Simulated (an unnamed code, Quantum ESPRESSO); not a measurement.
# MgSi3 (Fm-3m): faulty phonon inputs

Aim: a sound run on MgSi3 (Fm-3m), then inputs with one fault each.

Calculated with Quantum ESPRESSO 7.5; DFT PBE, scalar-relativistic, plane waves, PseudoDojo norm-conserving pseudopotentials.

The structure was built from a prototype and need not be the compound's stable phase.

## (1) Set-up

The structure is cubic, space group Fm-3m (No. 225). Conventional cell: a = 6.399 Å, b = 6.399 Å, c = 6.399 Å, α = 90.00°, β = 90.00°, γ = 90.00°. Nearest to Mg lie 14 Si at 2.77 to 3.20 Å. Si has 8 Si at 2.77 Å and 6 Mg at 3.20 Å nearest. Nearest to Si lie 4 Si at 2.77 Å and 4 Mg at 2.77 Å. Farther neighbours are not listed.

## (2) Ground state

The response is built on this ground state, so it is converged far tighter than an energy would need. Occupations are smeared.

scf.in reads:

```
 &control
    calculation='scf',
    prefix='x',
    outdir='./tmp',
    pseudo_dir='./pseudo',
    tprnfor=.true.,
    tstress=.true.,
 /
 &system
    ibrav=0,
    nat=4,
    ntyp=2,
    ecutwfc=84.0,
    occupations='smearing',
    smearing='mv',
    degauss=0.02,
 /
 &electrons
    conv_thr=1.0d-12,
    mixing_beta=0.7,
    electron_maxstep=100,
 /
ATOMIC_SPECIES
 Mg     24.3050  Mg.upf
 Si     28.0850  Si.upf
CELL_PARAMETERS angstrom
    -3.199343505    0.000000000    3.199343505
     0.000000000    3.199343505    3.199343505
    -3.199343505    3.199343505    0.000000000
ATOMIC_POSITIONS crystal
 Mg     0.000000000   0.000000000   0.000000000
 Si     0.500000000   0.500000000   0.500000000
 Si     0.750000000   0.750000000   0.750000000
 Si     0.250000000   0.250000000   0.250000000
K_POINTS automatic
 8 8 8 0 0 0
```

Launch:

```sh
OMP_NUM_THREADS=1 mpirun -n 4 pw.x -nk 4 -in scf.in > scf.out
```

Output:

```text
[banners, grids, parts of the stress and lines that vanish by symmetry left out]
Program PWSCF v.7.5
     Message from routine setup:
     using ibrav=0 with symmetry is DISCOURAGED, use correct ibrav instead
[...]
kinetic-energy cutoff     =      84.0000  Ry
     charge density cutoff     =     336.0000  Ry
     scf convergence threshold =      1.0E-12
[...]
Exchange-correlation= PBE
                           (   1   4   3   4   0   0   0)
[...]
48 Sym. Ops., with inversion, found
[...]
number of k points=    29  Marzari-Vanderbilt smearing, width (Ry)=  0.0200
[...]
End of self-consistent calculation
[...]
the Fermi energy is     9.0131 ev
!    total energy              =    -144.05701057 Ry
[...]
convergence has been achieved in  10 iterations
[...]
atom    1 type  1   force =     0.00000000    0.00000000    0.00000000
     atom    2 type  2   force =    -0.00000000    0.00000000   -0.00000000
     atom    3 type  2   force =     0.00000000    0.00000000    0.00000000
     atom    4 type  2   force =    -0.00000000   -0.00000000   -0.00000000
     Total force =     0.000000     Total SCF correction =     0.000000
[...]
total   stress  (Ry/bohr**3)                   (kbar)     P=       -0.07
[...]
XML data file, charge density, pseudopotentials, collected wavefunctions

   JOB DONE.
```

Wall time 17 s (4 MPI ranks of Arm Neoverse V1, shared host).

This step gave:

```yaml
volume_per_atom: 16.37 Å³
pressure: -0.007000 GPa
gap_on_the_k_mesh: 0 eV
```

The cell stands at -0.0070 GPa, close enough for phonons.

## (3) Linear response at Γ

At q = 0 one unit cell holds all displacements; symmetry groups them into irreducible representations that are solved one by one. With smeared occupations no response to a homogeneous field can be asked.

ph.in reads:

```
phonons
 &inputph
    prefix='x',
    outdir='./tmp',
    fildyn='g.dyn',
    tr2_ph=1.0d-18,
    alpha_mix(1)=0.4,
    nmix_ph=8,
 /
0.000000000000 0.000000000000 0.000000000000
```

Launch:

```sh
OMP_NUM_THREADS=1 mpirun -n 4 ph.x -nk 4 -in ph.in > ph.out
```

Output:

```text
[banners, grids, parts of the stress and lines that vanish by symmetry left out]
[banner, memory and clock lines left out]
Program PHONON v.7.5

     ./tmp/x.save/

     IMPORTANT: XC functional enforced from input :
     Exchange-correlation= PBE
                           (   1   4   3   4   0   0   0)
     Any further DFT definition will be discarded
     Please, verify this is what you really want

     G-vector sticks info

     Reading collected, re-writing distributed wavefunctions in ./tmp/

     Number and degeneracy of irreps per q-point
       N         xq(1)         xq(2)         xq(3)   N irreps
       1   0.000000000   0.000000000   0.000000000       4
        3   3   3   3

     Calculation of q =    0.0000000   0.0000000   0.0000000

Possibly too few bands at point    2  -0.08839   0.08839  -0.08839

     phonons

     bravais-lattice index     =            0
     lattice parameter (alat)  =       8.5502  a.u.
     unit-cell volume          =     441.9867 (a.u.)^3
     number of atoms/cell      =            4
     number of atomic types    =            2
     kinetic-energy cut-off    =      84.0000  Ry
     charge density cut-off    =     336.0000  Ry
     convergence threshold     =      1.0E-18
     beta                      =       0.4000
     number of iterations used =            8
     Exchange-correlation= PBE
                           (   1   4   3   4   0   0   0)

     celldm(1)=    8.55017  celldm(2)=    0.00000  celldm(3)=    0.00000
     celldm(4)=    0.00000  celldm(5)=    0.00000  celldm(6)=    0.00000

     crystal axes: (cart. coord. in units of alat)
               a(1) = ( -0.7071  0.0000  0.7071 )
               a(2) = (  0.0000  0.7071  0.7071 )
               a(3) = ( -0.7071  0.7071  0.0000 )

     reciprocal axes: (cart. coord. in units 2 pi/alat)
               b(1) = ( -0.7071 -0.7071  0.7071 )
               b(2) = (  0.7071  0.7071  0.7071 )
               b(3) = ( -0.7071  0.7071 -0.7071 )

     Atoms inside the unit cell:

     Cartesian axes

     site n.  atom      mass           positions (alat units)
        1  Mg     24.3050   tau(    1) = (    0.00000    0.00000    0.00000  )
        2  Si     28.0850   tau(    2) = (   -0.70711    0.70711    0.70711  )
        3  Si     28.0850   tau(    3) = (   -1.06066    1.06066    1.06066  )
        4  Si     28.0850   tau(    4) = (   -0.35355    0.35355    0.35355  )

     Computing dynamical matrix for
                    q = (   0.0000000   0.0000000   0.0000000 )

     49 Sym.Ops. (with q -> -q+G )

     G cutoff =  622.1986  (  45863 G-vectors)     FFT grid: ( 50, 50, 50)

     number of k points=    29  Marzari-Vanderbilt smearing, width (Ry)=  0.0200
                       cart. coord. in units 2pi/alat
        k(    1) = (   0.0000000   0.0000000   0.0000000), wk =   0.0039062
        k(    2) = (  -0.0883883   0.0883883  -0.0883883), wk =   0.0312500
        k(    3) = (  -0.1767767   0.1767767  -0.1767767), wk =   0.0312500
        [... further k-points left out ...]

     PseudoPot. # 1 for Mg read from file:
     ./pseudo/Mg.upf
     Pseudo is Norm-conserving, Zval = 10.0
     Using radial grid of 1510 points,  4 beta functions with:
                l(1) =   0
                l(2) =   0
                l(3) =   1
                l(4) =   1

     PseudoPot. # 2 for Si read from file:
     ./pseudo/Si.upf
     Pseudo is Norm-conserving + core correction, Zval =  4.0
     Using radial grid of 1510 points,  6 beta functions with:
                l(1) =   0
                l(2) =   0
                l(3) =   1
                l(4) =   1
                l(5) =   2
                l(6) =   2

     Mode symmetry, O_h (m-3m)  point group:

     Atomic displacements:
     There are    4 irreducible representations

     Representation     1      3 modes -  To be done

     Representation     2      3 modes -  To be done

     Representation     3      3 modes -  To be done

     Representation     4      3 modes -  To be done

     Alpha used in Ewald sum =   2.8000

     Representation #   1 modes #   1   2   3

     Self-consistent Calculation
      iter #   1   av.it.:   6.1
      thresh= 1.000E-02 alpha_mix =  0.400 |ddv_scf|^2 =  3.685E-08
      iter #   2   av.it.:  14.9
      thresh= 1.920E-05 alpha_mix =  0.400 |ddv_scf|^2 =  5.711E-10
      iter #   3   av.it.:  15.4
      thresh= 2.390E-06 alpha_mix =  0.400 |ddv_scf|^2 =  7.456E-11
      iter #   4   av.it.:  16.2
      thresh= 8.635E-07 alpha_mix =  0.400 |ddv_scf|^2 =  2.282E-13
      iter #   5   av.it.:  16.2
      thresh= 4.777E-08 alpha_mix =  0.400 |ddv_scf|^2 =  1.868E-14
      iter #   6   av.it.:  16.3
      thresh= 1.367E-08 alpha_mix =  0.400 |ddv_scf|^2 =  9.385E-16
      iter #   7   av.it.:  16.5
      thresh= 3.063E-09 alpha_mix =  0.400 |ddv_scf|^2 =  5.700E-18
      iter #   8   av.it.:  16.2
      thresh= 2.387E-10 alpha_mix =  0.400 |ddv_scf|^2 =  6.896E-19

     End of self-consistent calculation

     Convergence has been achieved

     Representation #   2 modes #   4   5   6

     Self-consistent Calculation
      iter #   1   av.it.:   5.6
      thresh= 1.000E-02 alpha_mix =  0.400 |ddv_scf|^2 =  5.927E-09
      iter #   2   av.it.:  15.6
      thresh= 7.698E-06 alpha_mix =  0.400 |ddv_scf|^2 =  5.524E-10
      iter #   3   av.it.:  16.2
      thresh= 2.350E-06 alpha_mix =  0.400 |ddv_scf|^2 =  3.261E-11
      iter #   4   av.it.:  15.9
      thresh= 5.711E-07 alpha_mix =  0.400 |ddv_scf|^2 =  2.163E-12
      iter #   5   av.it.:  16.0
      thresh= 1.471E-07 alpha_mix =  0.400 |ddv_scf|^2 =  5.412E-14
      iter #   6   av.it.:  17.0
      thresh= 2.326E-08 alpha_mix =  0.400 |ddv_scf|^2 =  2.099E-15
[...]
End of self-consistent calculation

     Convergence has been achieved

     Representation #   3 modes #   7   8   9

     Self-consistent Calculation
[...]
End of self-consistent calculation

     Convergence has been achieved

     Representation #   4 modes #  10  11  12

     Self-consistent Calculation
[...]
iter #   4   av.it.:  16.8
      thresh= 7.737E-06 alpha_mix =  0.400 |ddv_scf|^2 =  1.688E-10
      iter #   5   av.it.:  16.4
      thresh= 1.299E-06 alpha_mix =  0.400 |ddv_scf|^2 =  1.744E-11
      iter #   6   av.it.:  16.0
      thresh= 4.177E-07 alpha_mix =  0.400 |ddv_scf|^2 =  2.668E-13
      iter #   7   av.it.:  16.3
      thresh= 5.166E-08 alpha_mix =  0.400 |ddv_scf|^2 =  4.186E-14
      iter #   8   av.it.:  16.9
      thresh= 2.046E-08 alpha_mix =  0.400 |ddv_scf|^2 =  1.682E-16
      iter #   9   av.it.:  16.7
      thresh= 1.297E-09 alpha_mix =  0.400 |ddv_scf|^2 =  1.696E-18
      iter #  10   av.it.:  16.2
      thresh= 1.302E-10 alpha_mix =  0.400 |ddv_scf|^2 =  1.616E-19

     End of self-consistent calculation

     Convergence has been achieved

     Number of q in the star =    1
     List of q in the star:
          1   0.000000000   0.000000000   0.000000000

     Diagonalizing the dynamical matrix

     q = (    0.000000000   0.000000000   0.000000000 )

 **************************************************************************
     freq (    1) =       1.149350 [THz] =      38.338190 [cm-1]
     freq (    2) =       1.149350 [THz] =      38.338190 [cm-1]
     freq (    3) =       1.149350 [THz] =      38.338190 [cm-1]
     freq (    4) =       2.919230 [THz] =      97.375026 [cm-1]
     freq (    5) =       2.919230 [THz] =      97.375026 [cm-1]
     freq (    6) =       2.919230 [THz] =      97.375026 [cm-1]
     freq (    7) =       4.037101 [THz] =     134.663184 [cm-1]
     freq (    8) =       4.037101 [THz] =     134.663184 [cm-1]
     freq (    9) =       4.037101 [THz] =     134.663184 [cm-1]
     freq (   10) =       8.204660 [THz] =     273.677991 [cm-1]
     freq (   11) =       8.204660 [THz] =     273.677991 [cm-1]
     freq (   12) =       8.204660 [THz] =     273.677991 [cm-1]
 **************************************************************************

     Mode symmetry, O_h (m-3m)  point group:

     freq (   1-   3) =         38.3  [cm-1]   --> T_1u G_15  G_4- I
     freq (   4-   6) =         97.4  [cm-1]   --> T_2g G_25' G_5+ R
     freq (   7-   9) =        134.7  [cm-1]   --> T_1u G_15  G_4- I
     freq (  10-  12) =        273.7  [cm-1]   --> T_1u G_15  G_4- I
```

Wall time 10 min (4 MPI ranks); 41 min of CPU time.

This step gave:

| Item | Value |
| --- | --- |
| largest acoustic frequency at the zone centre before the sum rule | 38.34 cm⁻¹ |
| highest optical zone-centre mode (no LO-TO term) | 273.7 cm⁻¹ |
| lowest optical zone-centre mode | 97.38 cm⁻¹ |

The acoustic modes at Γ come out as far as 38.3 cm⁻¹ from zero, where they should vanish, a sizeable error of basis and grid.

## (4) Ground state: Gamma-only wave functions

Changes to scf.in since step 2:

```diff
@@ -18,5 +18,5 @@
  &electrons
-    conv_thr=1.0d-12,
+    conv_thr=1.0d-10,
     mixing_beta=0.7,
-    electron_maxstep=100,
+    electron_maxstep=60,
  /
@@ -34,3 +34,2 @@
  Si     0.250000000   0.250000000   0.250000000
-K_POINTS automatic
- 8 8 8 0 0 0
+K_POINTS gamma
```

Launch:

```sh
OMP_NUM_THREADS=1 mpirun -n 4 pw.x -nk 1 -in scf.in > scf.out
```

Output:

```text
[banners, grids, parts of the stress and lines that vanish by symmetry left out]
[banner, memory and clock lines left out]
Program PWSCF v.7.5

[...]
kinetic-energy cutoff     =      84.0000  Ry
     charge density cutoff     =     336.0000  Ry
     scf convergence threshold =      1.0E-10
[...]
Exchange-correlation= PBE
                           (   1   4   3   4   0   0   0)
[...]
48 Sym. Ops., with inversion, found
[...]
number of k points=     1  Marzari-Vanderbilt smearing, width (Ry)=  0.0200
[...]
End of self-consistent calculation
[...]
the Fermi energy is     7.3527 ev
!    total energy              =    -142.89601944 Ry
[...]
convergence has been achieved in  19 iterations
[...]
atom    1 type  1   force =    -0.00000000    0.00000000    0.00000000
     atom    2 type  2   force =     0.00000000    0.00000000    0.00000000
     atom    3 type  2   force =     0.00000000   -0.00000000    0.00000000
     atom    4 type  2   force =    -0.00000000    0.00000000   -0.00000000
     Total force =     0.000000     Total SCF correction =     0.000005
[...]
total   stress  (Ry/bohr**3)                   (kbar)     P=      457.96
[...]
XML data file, charge density, pseudopotentials, collected wavefunctions
```

Run time: 1.4 s. Hardware: 4 MPI ranks; 5.3 s of CPU time.

The program raised no error, yet the settings are not those of a careful run.

The fault: Gamma-only wave functions; the pressure is 45.80 GPa against -0.007000 GPa in the sound run.

ph.x needs complex wavefunctions on a k mesh.

## (5) Zone-centre response: Gamma-only wave functions

The response is run on the faulty ground state of the step before.

It starts from a fresh copy of the ground state of step 4.

Changes to ph.in since step 3:

```diff
@@ -4,3 +4,3 @@
     outdir='./tmp',
-    fildyn='g.dyn',
+    fildyn='b.dyn',
     tr2_ph=1.0d-18,
@@ -8,2 +8,3 @@
     nmix_ph=8,
+    niter_ph=50,
  /
```

Launch:

```sh
OMP_NUM_THREADS=1 mpirun -n 4 ph.x -nk 1 -in ph.in > ph.out
```

Output:

```text
[banner, memory and clock lines left out]
Program PHONON v.7.5

     ./tmp/x.save/

     IMPORTANT: XC functional enforced from input :
     Exchange-correlation= PBE
                           (   1   4   3   4   0   0   0)
     Any further DFT definition will be discarded
     Please, verify this is what you really want

     Reading collected, re-writing distributed wavefunctions in ./tmp/

 %%%%%%%%%%%%%%%%%%%%%%%%%%%%%%%%%%%%%%%%%%%%%%%%%%%%%%%%%%%%%%%%%%%%%%%%%%%%%%
     Error in routine phq_readin (1):
     cannot start from pw.x data file using Gamma-point tricks
 %%%%%%%%%%%%%%%%%%%%%%%%%%%%%%%%%%%%%%%%%%%%%%%%%%%%%%%%%%%%%%%%%%%%%%%%%%%%%%

     stopping ...
```

Elapsed: 0.62 s, on 4 MPI ranks.

The program refused the input: “Error in routine phq_readin (1): cannot start from pw.x data file using Gamma-point tricks”.

The fault: Gamma-only wave functions.

ph.x needs complex wavefunctions on a k mesh.

## (6) Zone-centre response: a field response of a metal

It starts from a fresh copy of the ground state of step 2.

Changes to ph.in since step 5:

```diff
@@ -6,5 +6,5 @@
     tr2_ph=1.0d-18,
+    epsil=.true.,
     alpha_mix(1)=0.4,
     nmix_ph=8,
-    niter_ph=50,
  /
```

Launch:

```sh
OMP_NUM_THREADS=1 mpirun -n 4 ph.x -nk 4 -in ph.in > ph.out
```

Output:

```text
[banner, memory and clock lines left out]
Program PHONON v.7.5

     ./tmp/x.save/

     IMPORTANT: XC functional enforced from input :
     Exchange-correlation= PBE
                           (   1   4   3   4   0   0   0)
     Any further DFT definition will be discarded
     Please, verify this is what you really want

     G-vector sticks info

     Reading collected, re-writing distributed wavefunctions in ./tmp/

 %%%%%%%%%%%%%%%%%%%%%%%%%%%%%%%%%%%%%%%%%%%%%%%%%%%%%%%%%%%%%%%%%%%%%%%%%%%%%%
     Error in routine phq_readin (1):
     no elec. field with metals
 %%%%%%%%%%%%%%%%%%%%%%%%%%%%%%%%%%%%%%%%%%%%%%%%%%%%%%%%%%%%%%%%%%%%%%%%%%%%%%

     stopping ...
```

Wall time 0.81 s (4 MPI ranks).

The program refused the input: “Error in routine phq_readin (1): no elec. field with metals”.

The fault: a field response of a metal.

A metal screens a static field, so ε∞ and Born charges aren't defined; the key has to go.

## (7) Outcome

```json
{
  "Gamma-only wave functions (pw.x)": "ran to the end; the pressure is 45.80 GPa against -0.007000 GPa in the sound run",
  "Gamma-only wave functions (ph.x)": "refused: Error in routine phq_readin (1): cannot start from pw.x data file using Gamma-point tricks",
  "A field response of a metal (ph.x)": "refused: Error in routine phq_readin (1): no elec. field with metals"
}
```

What this shows: An error message ends the chain for Gamma-only wave functions and a field response of a metal.

[Host names and launcher messages were left out of these logs when they were recorded.]

[Logs are printed without paths, hosts, clocks, repeated set-up lines and the standing remarks that a program may print on its own settings, such as how far it seeks lower states.]

[Hosts, paths, dates, database ids (printed as entryN), source tags and the programs' standing remarks are cut or masked in the printed files.]
